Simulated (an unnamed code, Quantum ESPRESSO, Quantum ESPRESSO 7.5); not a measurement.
# Hf2CS2 MXene, 1 layer: biaxial strain by an ASE script

Aim: band edges, gap and stiffness of Hf2CS2 MXene, 1 layer under biaxial strain.

Main program and level: Quantum ESPRESSO 7.5; plane-wave DFT, PBE, GBRV ultrasoft pseudopotentials (geometry by the unnamed code with PAW datasets; geometry under PBE).

## 1. The structure

The cell holds 5 atoms: 2 S, 2 Hf and 1 C. Cell: a = 3.289 Å, b = 3.289 Å, c = 21.220 Å, α = 90.0°, β = 90.0°, γ = 120.0°. It derives from Hf2CS2. Vacuum lies along c.

## 2. Relaxation with the unnamed code

A relaxation in the unnamed code fixes the structure of this slab for the runs on it.

The input, input.yaml:

```yaml
crystal:
  lattice:
    - [3.289, 0.0, 0.0]
    - [-1.6445, 2.848357553, 0.0]
    - [0.0, 0.0, 21.2202985305]
  atoms:
    - { symbol: S, position: [0.3333333333, 0.6666666667, 0.3534351785] }
    - { symbol: Hf, position: [0.6666666667, 0.3333333333, 0.4388438493] }
    - { symbol: C, position: [0.0, 0.0, 0.5] }
    - { symbol: Hf, position: [0.3333333333, 0.6666666667, 0.5611561507] }
    - { symbol: S, position: [0.6666666667, 0.3333333333, 0.6465648215] }
kpoints:
  mp_grid: { grid: [12, 12, 1] }
hamiltonian:
  xc: pbe
scf:
  occupations: { method: fermi_dirac, width: 0.05 }
  convergence: { dr2_threshold: 1.0e-08 }
efield:
  axis: 3
  dipole_correction: true
  ramp_position: 0.97
  ramp_width: 0.04
relax:
  f_tol: 0.01
  cell: { fix: [c, alpha, beta] }
output:
  write_potential: true
  write_density: true
  volumetric_format: npy
```

Run with:

```sh
dft run input.yaml --threads 2 --pin off --max-ram 4096MiB --backend cpu --events-out ev --progress --plain --runs-dir out
```

Numbers of over 12 decimals in the logs are rounded to 6 here.

What it wrote:

```text
Warning: relax.cell: scf.convergence.dr2_threshold = 1e-8 eV is looser than the 5e-10 eV advised for a relaxation that steers and ends on the stress (1e-10 eV for each atom of the cell: 5). What an SCF threshold leaves in a stress goes as its square root, and in the free energy as the threshold itself, and one threshold admits the most on a small cell: [figures from the program's tests cut] Set scf.convergence.dr2_threshold to 5e-10 eV or tighter. The threshold is an SCF's pass mark: one that does not reach it within its budget of iterations ends unconverged, or closes short of it on a stop that the run arms, and scf.convergence.dr2_threshold's page says what that costs each kind of run
Engine: dft, aarch64-unknown-linux-gnu
Pseudopotentials: kind: paw
Pseudopotential: S, paw, valence charge 6, recommended cutoff 420 eV (normal), S.paw
Pseudopotential: Hf, paw, valence charge 26, recommended cutoff 420 eV (normal), Hf.paw
Pseudopotential: C, paw, valence charge 4, recommended cutoff 420 eV (normal), C.paw
Functional definition: PBE
  parameter kappa = 0.804
  parameter beta = 0.066725
  exchange = pbe_x(kappa = kappa, mu = beta*pi^2/3)
  correlation = pbe_c(beta = beta)
Crystal: 5 atoms, lattice volume = 198.797 Å³
Basis set: ecut = 420 eV, 3983 PW (Γ), exchange–correlation on 48×48×288 points (8 copies of the dense FFT grid, shifted against one another)
Bands: 41, of which v1, the nominal top of the filled ones, is band 34 counted from 1 (33 counted from 0)
Symmetry: 6 space group operations
k-points: 19 of 144 (time reversal used)
Non-local potential: S, projectors of the file, l = 0: 2, l = 1: 2, l = 2: 2
Non-local potential: Hf, projectors of the file, l = 0: 3, l = 1: 2, l = 2: 2, l = 3: 3
Non-local potential: C, projectors of the file, l = 0: 2, l = 1: 2, l = 2: 1
PAW form: soft (Blöchl's): semilocal exchange-correlation on the pseudo side does not see the compensation charge
PAW one-centre angular grid: S, 110 points (default); XC on 64 Gauss nodes
PAW one-centre angular grid: Hf, 590 points (default); XC on 64 Gauss nodes
PAW one-centre angular grid: C, 110 points (default); XC on 64 Gauss nodes
Initial density: superposition of atomic densities (neutral atoms: chi_scale 0, normalization atom), corrected by the library's trained network
Initial wavefunctions: pseudopotential atomic-orbital guess
Functional: x = pbe(κ = 0.804, μ = 0.219515), c = pbe(β = 0.066725)
SCF iter   1: F=—  HF=-33503.231129 eV  |F-HF|=—  |Δ(HF+E_count)|=         —  Δρ=2.77e-3  dr2=4.64e-2  ethr=1.77e-3  p=0.001 e·Å  D=7.03e-4 V/Å  ΔV_dip=-0.01 eV  dr2_dipole=3.00e-5  V_vac-E_F(+/−)=6.02/6.04 eV  ⟨swp⟩=8.1  Hψ=3456  notcnv=0  defer=4
efield: sawtooth ramp at fractional position 0.9700 (set: `efield.ramp_position`, or a place that a band, a saddle search or an elastic batch's reference lends), width 0.0400; the density the first Hamiltonian is built on has a dipole p = 0.001 e·Å; the dipole correction subtracts the counter field D = 7.03e-4 V/Å, which shifts the + side's vacuum level by -0.01 eV against the − side's; the planar-averaged density in the ramp window peaks in size at 6.0e-5 e/Å³
preconditioner: auto → LDOS  [insulator: Δε(μ)=0.166 eV  Ē_g=16.152 eV  σ=0.050 eV  W_gap=0.51  n_scr=32 (ndim 8)  ℏωp=21.1 eV  f_vac=0.567  D(μ)=2.20/eV (n_scr^D=8)  ε∞_Penn≈2.7  β→1.0]
SCF iter   2: F=—  HF=-33503.233772 eV  |F-HF|=—  |Δ(HF+E_count)|=   2.64e-3  Δρ=1.96e-3  dr2=9.24e-3  ethr=6.83e-5  p=-0.000 e·Å  D=-3.93e-5 V/Å  ΔV_dip=0.00 eV  dr2_dipole=4.38e-7  V_vac-E_F(+/−)=6.11/6.11 eV  ⟨swp⟩=2.6  Hψ=1682  notcnv=0  defer=29
SCF iter   3: F=—  HF=-33503.232021 eV  |F-HF|=—  |Δ(HF+E_count)|=   1.75e-3  Δρ=6.87e-4  dr2=1.87e-3  ethr=1.36e-5  p=0.000 e·Å  D=6.34e-5 V/Å  ΔV_dip=-0.00 eV  dr2_dipole=1.08e-6  V_vac-E_F(+/−)=6.14/6.14 eV  ⟨swp⟩=2.4  Hψ=1472  notcnv=0  defer=29
SCF iter   4: F=—  HF=-33503.231611 eV  |F-HF|=—  |Δ(HF+E_count)|=   4.10e-4  Δρ=1.74e-4  dr2=1.25e-4  ethr=2.74e-6  p=0.000 e·Å  D=1.67e-5 V/Å  ΔV_dip=-0.00 eV  dr2_dipole=6.44e-8  V_vac-E_F(+/−)=6.12/6.12 eV  ⟨swp⟩=2.8  Hψ=1669  notcnv=0  defer=29
SCF iter   5: F=—  HF=-33503.231607 eV  |F-HF|=—  |Δ(HF+E_count)|=   3.82e-6  Δρ=4.27e-5  dr2=3.89e-6  ethr=1.83e-7  p=-0.000 e·Å  D=-1.83e-6 V/Å  ΔV_dip=0.00 eV  dr2_dipole=2.86e-12  V_vac-E_F(+/−)=6.13/6.13 eV  ⟨swp⟩=2.0  Hψ=1335  notcnv=0  defer=29
SCF iter   6: F=—  HF=-33503.231628 eV  |F-HF|=—  |Δ(HF+E_count)|=   2.06e-5  Δρ=1.76e-5  dr2=4.84e-7  ethr=5.72e-9  p=-0.000 e·Å  D=-1.04e-6 V/Å  ΔV_dip=0.00 eV  dr2_dipole=3.15e-10  V_vac-E_F(+/−)=6.13/6.13 eV  ⟨swp⟩=2.7  Hψ=1611  notcnv=0  defer=29
SCF iter   7: F=—  HF=-33503.231628 eV  |F-HF|=—  |Δ(HF+E_count)|=   3.90e-7  Δρ=5.31e-6  dr2=4.44e-8  ethr=7.12e-10  p=-0.000 e·Å  D=-4.37e-7 V/Å  ΔV_dip=0.00 eV  dr2_dipole=1.44e-10  V_vac-E_F(+/−)=6.13/6.13 eV  ⟨swp⟩=2.4  Hψ=1497  notcnv=0  defer=29
SCF iter   8: F=-33503.231628 eV  HF=-33503.231628 eV  |F-HF|=3.47e-8  |Δ(HF+E_count)|=   8.46e-8  Δρ=1.59e-6  dr2=3.18e-9  ethr=1.47e-11  p=0.000 e·Å  D=5.82e-8 V/Å  ΔV_dip=-0.00 eV  dr2_dipole=2.23e-11  V_vac-E_F(+/−)=6.13/6.13 eV  ⟨swp⟩=11.3  Hψ=6738  notcnv=0
SCF 1 converged in 8 iterations: F = -33503.231628 eV  dr2 = 3.18e-9
  greatest PAW one-centre occupation: 0.998 electrons in one spin orbital (limit 2), on the Hf atom at site 3 (counted from 0), in its partial waves of l = 0
relax step   1: F+E_penalty+E_count = -33503.23162841 eV  Δ(F+E_penalty+E_count) = +0.000e0 eV  max|allowed force component| = 2.008e0 eV/Å  Δτ_max = 0.0000 Å  P = +0.603 GPa  Ω = 198.797 Å³  fix = [c, alpha, beta]  reactions: c -4.377 GPa  (8 SCF iters, accepted)
Crystal: 5 atoms, lattice volume = 208.826 Å³
Basis set: ecut = 420 eV, 4091 PW (Γ), exchange–correlation on 48×48×288 points (8 copies of the dense FFT grid, shifted against one another)
Initial density: handed on by an earlier stage of this run
Initial wavefunctions: those handed on with the density
iter 1 solved again at ethr=4.04e-4 eV; its pass at ethr=3.10e-3 eV (dr2=2.74e-1 eV) is discarded
SCF iter   1: F=—  HF=-33503.864389 eV  |F-HF|=—  |Δ(HF+E_count)|=         —  Δρ=8.82e-3  dr2=2.79e-1  ethr=4.04e-4  p=0.000 e·Å  D=7.18e-8 V/Å  ΔV_dip=-0.00 eV  dr2_dipole=1.45e-11  V_vac-E_F(+/−)=6.13/6.13 eV  ⟨swp⟩=2.3  Hψ=4640  notcnv=0
[...]
SCF iter   8: F=-33503.535584 eV  HF=-33503.535584 eV  |F-HF|=5.68e-8  |Δ(HF+E_count)|=   3.70e-7  Δρ=1.99e-6  dr2=7.62e-9  ethr=1.47e-11  p=0.000 e·Å  D=2.27e-6 V/Å  ΔV_dip=-0.00 eV  dr2_dipole=5.31e-10  V_vac-E_F(+/−)=6.37/6.37 eV  ⟨swp⟩=10.7  Hψ=6450  notcnv=0
SCF 3 converged in 8 iterations: F = -33503.535584 eV  dr2 = 7.62e-9
relax step   3: F+E_penalty+E_count = -33503.53558425 eV  Δ(F+E_penalty+E_count) = +2.664e-1 eV  max|allowed force component| = 2.139e0 eV/Å  Δτ_max = 0.1939 Å  P = +0.249 GPa  Ω = 228.202 Å³  energy of the carried Pulay correction = -6.741e-3 eV  fix = [c, alpha, beta]  (8 SCF iters, rejected (line search))
[...]
relax step   4: F+E_penalty+E_count = -33503.87413763 eV  Δ(F+E_penalty+E_count) = -7.213e-2 eV  max|allowed force component| = 4.028e-2 eV/Å  Δτ_max = 0.0413 Å  P = -0.275 GPa  Ω = 218.451 Å³  energy of the carried Pulay correction = -4.611e-3 eV  fix = [c, alpha, beta]  reactions: c -0.098 GPa  (9 SCF iters, accepted)
[...]
relax step   5: F+E_penalty+E_count = -33503.87565091 eV  Δ(F+E_penalty+E_count) = -1.513e-3 eV  max|allowed force component| = 4.089e-2 eV/Å  Δτ_max = 0.0013 Å  P = +0.059 GPa  Ω = 217.267 Å³  energy of the carried Pulay correction = -4.345e-3 eV  fix = [c, alpha, beta]  reactions: c +0.117 GPa  (7 SCF iters, accepted)
[...]
relax step   6: F+E_penalty+E_count = -33503.87583909 eV  Δ(F+E_penalty+E_count) = -1.882e-4 eV  max|allowed force component| = 5.441e-3 eV/Å  Δτ_max = 0.0053 Å  P = -0.010 GPa  Ω = 217.122 Å³  energy of the carried Pulay correction = -4.313e-3 eV  fix = [c, alpha, beta]  reactions: c -0.034 GPa  (6 SCF iters, accepted)
Initial wavefunctions: pseudopotential atomic-orbital guess (no wavefunctions were taken with the density)
iter 1 solved again at ethr=1.31e-6 eV; its pass at ethr=3.10e-3 eV (dr2=8.88e-4 eV) is discarded
SCF iter   1: F=—  HF=-33503.881919 eV  |F-HF|=—  |Δ(HF+E_count)|=         —  Δρ=1.54e-4  dr2=1.09e-5  ethr=1.31e-6  p=0.000 e·Å  D=1.83e-7 V/Å  ΔV_dip=-0.00 eV  dr2_dipole=1.07e-13  V_vac-E_F(+/−)=6.21/6.21 eV  ⟨swp⟩=3.6  Hψ=5609  notcnv=0
efield: sawtooth ramp at fractional position 0.9700 (set: `efield.ramp_position`, or a place that a band, a saddle search or an elastic batch's reference lends), width 0.0400; the density the first Hamiltonian is built on has a dipole p = 0.000 e·Å; the dipole correction subtracts the counter field D = 1.83e-7 V/Å, which shifts the + side's vacuum level by -0.00 eV against the − side's; the planar-averaged density in the ramp window peaks in size at 1.6e-7 e/Å³
preconditioner: auto → LDOS  [insulator: Δε(μ)=0.220 eV  Ē_g=16.246 eV  σ=0.050 eV  W_gap=0.76  n_scr=44 (ndim 8)  ℏωp=20.2 eV  f_vac=0.591  D(μ)=0.50/eV (n_scr^D=4)  ε∞_Penn≈2.5  β→1.0]
SCF iter   2: F=—  HF=-33503.881861 eV  |F-HF|=—  |Δ(HF+E_count)|=   5.82e-5  Δρ=1.10e-4  dr2=3.56e-5  ethr=1.60e-8  p=-0.000 e·Å  D=-7.80e-7 V/Å  ΔV_dip=0.00 eV  dr2_dipole=3.74e-11  V_vac-E_F(+/−)=6.21/6.21 eV  ⟨swp⟩=3.0  Hψ=1900  notcnv=0
SCF iter   3: F=—  HF=-33503.881836 eV  |F-HF|=—  |Δ(HF+E_count)|=   2.44e-5  Δρ=3.29e-5  dr2=4.06e-6  ethr=1.60e-8  p=-0.000 e·Å  D=-1.91e-7 V/Å  ΔV_dip=0.00 eV  dr2_dipole=3.09e-12  V_vac-E_F(+/−)=6.21/6.21 eV  ⟨swp⟩=2.9  Hψ=1792  notcnv=0
SCF iter   4: F=—  HF=-33503.881821 eV  |F-HF|=—  |Δ(HF+E_count)|=   1.56e-5  Δρ=9.19e-6  dr2=2.24e-7  ethr=5.97e-9  p=0.000 e·Å  D=2.43e-7 V/Å  ΔV_dip=-0.00 eV  dr2_dipole=3.71e-12  V_vac-E_F(+/−)=6.21/6.21 eV  ⟨swp⟩=2.4  Hψ=1168  notcnv=0
SCF iter   5: F=-33503.881820 eV  HF=-33503.881820 eV  |F-HF|=1.34e-9  |Δ(HF+E_count)|=   9.81e-8  Δρ=1.69e-6  dr2=6.86e-9  ethr=1.47e-11  p=0.000 e·Å  D=2.92e-8 V/Å  ΔV_dip=-0.00 eV  dr2_dipole=1.23e-13  V_vac-E_F(+/−)=6.21/6.21 eV  ⟨swp⟩=10.8  Hψ=7100  notcnv=0
SCF 7 converged in 5 iterations: F = -33503.881820 eV  dr2 = 6.86e-9
relax step   7: F+E_penalty+E_count = -33503.88182044 eV  Δ(F+E_penalty+E_count) = -5.981e-3 eV  max|allowed force component| = 6.468e-3 eV/Å  Δτ_max = 0.0000 Å  P = +0.014 GPa  Ω = 217.122 Å³  fix = [c, alpha, beta]  reactions: c -0.025 GPa  stress off target by 3.31e-2 GPa on what of the cell is left free  SCF on the basis re-selected at this cell (its energy is not comparable with the rows above)  (5 SCF iters)
basis re-selected at this cell: Δ(F+E_penalty+E_count) = -5.981e-3 eV, ΔP = +0.024 GPa vs the last step (what re-selecting the basis moved, of the pressure what is left beyond the Pulay correction that the steps carried, after the strain that the cell walked since its last selection, with what the two solves' SCF thresholds leave and, on support functions, any second-order correction that the steps lacked; it is no m [...]
SCF converged after 5 iterations
Free energy (F): -33503.881820 eV
Harris-Foulkes:  -33503.881820 eV  (|F-HF|=1.34e-9)
Internal energy: -33503.877073 eV  (E = F + TS)
E sigma→0 (E₀):  -33503.879447 eV
Entropy (-TS):   -0.004747 eV (-0.949 meV/atom)
Fermi energy:    1.534889 eV
Dipole field:    D = 0.000000 V/Å  (p = 0.000001 e·Å, saw-weighted, corrected)
Work function:   Φ+ = 6.2069 eV   Φ− = 6.2069 eV
Levels:          The Fermi level and band energies are counted from a zero that moves with the ramp; work functions are not
--- Per-component energies (eV) ---
  E_band       = -937.084704
  E_kinetic    = 1143.979895
  E_local      = -85733.491820  (includes V_loc(G=0)·N_el)
  E_nonlocal   = -2404.068206
  E_hartree    = 41995.697963
  E_xc         = -842.358053
  E_vxc        = -766.869132  (∫ρ·V_xc dr)
  E_paw        = -15153.785017  (= ΣΔE_a)
  E_vpaw       = 2831.985746  (= ΣTr[D̂ρ^β])
  E_aug_tail   = 0.000007  (compensation charges beyond the density's cutoff)
  E_efield     = 0.000000  (sawtooth field / dipole correction)
  E_vefield    = -0.000007  (∫n·V_field dr)
  E_ewald      = 27490.148157
  E_smearing   = -0.004747  (= −TS)
  E_closure    = -0.000000  (closes the sum)
  Σ components = -33503.881820   (vs F -33503.881820, Δ=0.00e0)
--- Forces (eV/Å), atoms counted from 1 ---
  atom   1  S     -0.00000000     0.00000000     0.00646840
  atom   2  Hf     0.00000000    -0.00000000    -0.00130502
  atom   3  C     -0.00000000     0.00000000    -0.00000111
  atom   4  Hf     0.00000000     0.00000000     0.00130580
  atom   5  S      0.00000000    -0.00000000    -0.00646850
  max |Σ_I F_I| component: 4.24e-7 eV/Å
--- Stress (GPa, compression-positive) ---
        0.033077       0.000000       0.000000
        0.000000       0.033077       0.000000
        0.000000       0.000000      -0.024831
  P = ⅓ Tr σ = 0.0138 GPa (0.138 kbar)
--- Band table (eV; the first three rows and the last of 19) ---
  k-point 0: bands = [... 30 lower, 0.3059, 1.0237, 2.0356, 2.0356, 3.1886, 3.1886, 3.4968, 4.9996, ... 3 higher]
  k-point 1: bands = [... 30 lower, 0.2974, 1.2155, 1.3170, 1.6845, 3.0972, 3.5336, 3.7898, 4.9449, ... 3 higher]
  k-point 2: bands = [... 30 lower, 0.0722, 0.2406, 1.1741, 1.1946, 2.6156, 4.0365, 4.2952, 4.8778, ... 3 higher]
  k-point 18: bands = [... 30 lower, -0.8503, -0.5316, -0.4995, -0.4995, 4.4661, 4.4661, 4.5445, 6.2271, ... 3 higher]
--- Relaxed structure (6 steps of the walk, 5 accepted, 1 SCFs on fresh bases) ---
  F+E_penalty+E_count = -33503.88182044 eV   max|allowed force component| = 6.468e-3 eV/Å   (the final SCF, on the basis selected at the relaxed cell)
  cell:  # Å, volume = 217.1223 Å³
    - [3.437250, 0.0, 0]
    - [-1.718625, 2.976746, 0]
    - [0, 0, 21.2202985305]
  atoms:
    - { symbol: S, position: [0.333333, 0.666667, 0.364349] }
    - { symbol: Hf, position: [0.666667, 0.333333, 0.437624] }
    - { symbol: C, position: [0, 0, 0.500000] }
    - { symbol: Hf, position: [0.333333, 0.666667, 0.562376] }
    - { symbol: S, position: [0.666667, 0.333333, 0.635651] }
```

Wall time 91 s (2 threads of Arm Neoverse N1, shared host); peak memory 0.51 GiB; 3 min of CPU time.

Step by step:

| step | energy less that of the first step (eV) | largest force component (eV/Å) | pressure (GPa) | volume (Å³) |
| --- | --- | --- | --- | --- |
| 1 | 0.0000 | 2.0076 | 0.60 | 198.80 |
| 2 | -0.5704 | 0.6968 | 1.64 | 208.83 |
| 3 | -0.3040 | 2.1394 | 0.25 | 228.20 |
| 4 | -0.6425 | 0.0403 | -0.27 | 218.45 |
| 5 | -0.6440 | 0.0409 | 0.06 | 217.27 |
| 6 | -0.6442 | 0.0054 | -0.01 | 217.12 |
| 7* | -0.6502 | 0.0065 | 0.01 | 217.12 |

Relaxation steps marked * repeat the geometry before them on a plane-wave basis chosen anew for their cell, so energy and pressure can jump there. Relaxation step 3 was tried and not accepted.

| cell as run | before | after | change |
| --- | --- | --- | --- |
| a (Å) | 3.289 | 3.437 | +4.5 % |
| b (Å) | 3.289 | 3.437 | +4.5 % |

The atoms that moved most (Å, along periodic axes as changes of fractional coordinates times the final cell, across vacuum about the mean position):

| atom | dx | dy | dz | length |
| --- | --- | --- | --- | --- |
| S5 | 0.000 | 0.000 | -0.232 | 0.232 |
| S1 | 0.000 | 0.000 | 0.232 | 0.232 |
| Hf2 | 0.000 | 0.000 | -0.026 | 0.026 |
| Hf4 | 0.000 | 0.000 | 0.026 | 0.026 |

The relaxed structure:

```cif
data_structure
_symmetry_space_group_name_H-M 'P 1'
_symmetry_Int_Tables_number 1
_cell_length_a 3.4373
_cell_length_b 3.4373
_cell_length_c 21.2203
_cell_angle_alpha 90.000
_cell_angle_beta 90.000
_cell_angle_gamma 120.000
_cell_volume 217.12
loop_
_atom_site_label
_atom_site_type_symbol
_atom_site_fract_x
_atom_site_fract_y
_atom_site_fract_z
_atom_site_occupancy
S1 S 0.33333 0.66667 0.36435 1
Hf2 Hf 0.66667 0.33333 0.43762 1
C3 C 0.00000 0.00000 0.50000 1
Hf4 Hf 0.33333 0.66667 0.56238 1
S5 S 0.66667 0.33333 0.63565 1
```

Numbers from this step:

* free energy: -33503.8818 eV
* energy at zero smearing: -33503.8794 eV
* smearing term TS: 0.004747 eV
* Fermi energy: 1.535 eV
* symmetry operations: 6
* work function of the upper face: 6.207 eV
* work function of the lower face: 6.207 eV
* dipole along the normal: 5.78e-7 e·Å

(Part 1 of 2 ends here.)

[Logs are printed without paths, hosts, clocks, repeated set-up lines and the standing remarks that a program may print on its own settings, such as how far it seeks lower states.]

[Hosts, paths, dates, database ids (printed as entryN), source tags and the programs' standing remarks are cut or masked in the printed files.]

[Maps of the electrostatic potential energy from the unnamed code leave out the sawtooth potential of an applied field or a dipole correction, so their vacuum need not be flat; planar profiles and work functions include it.]
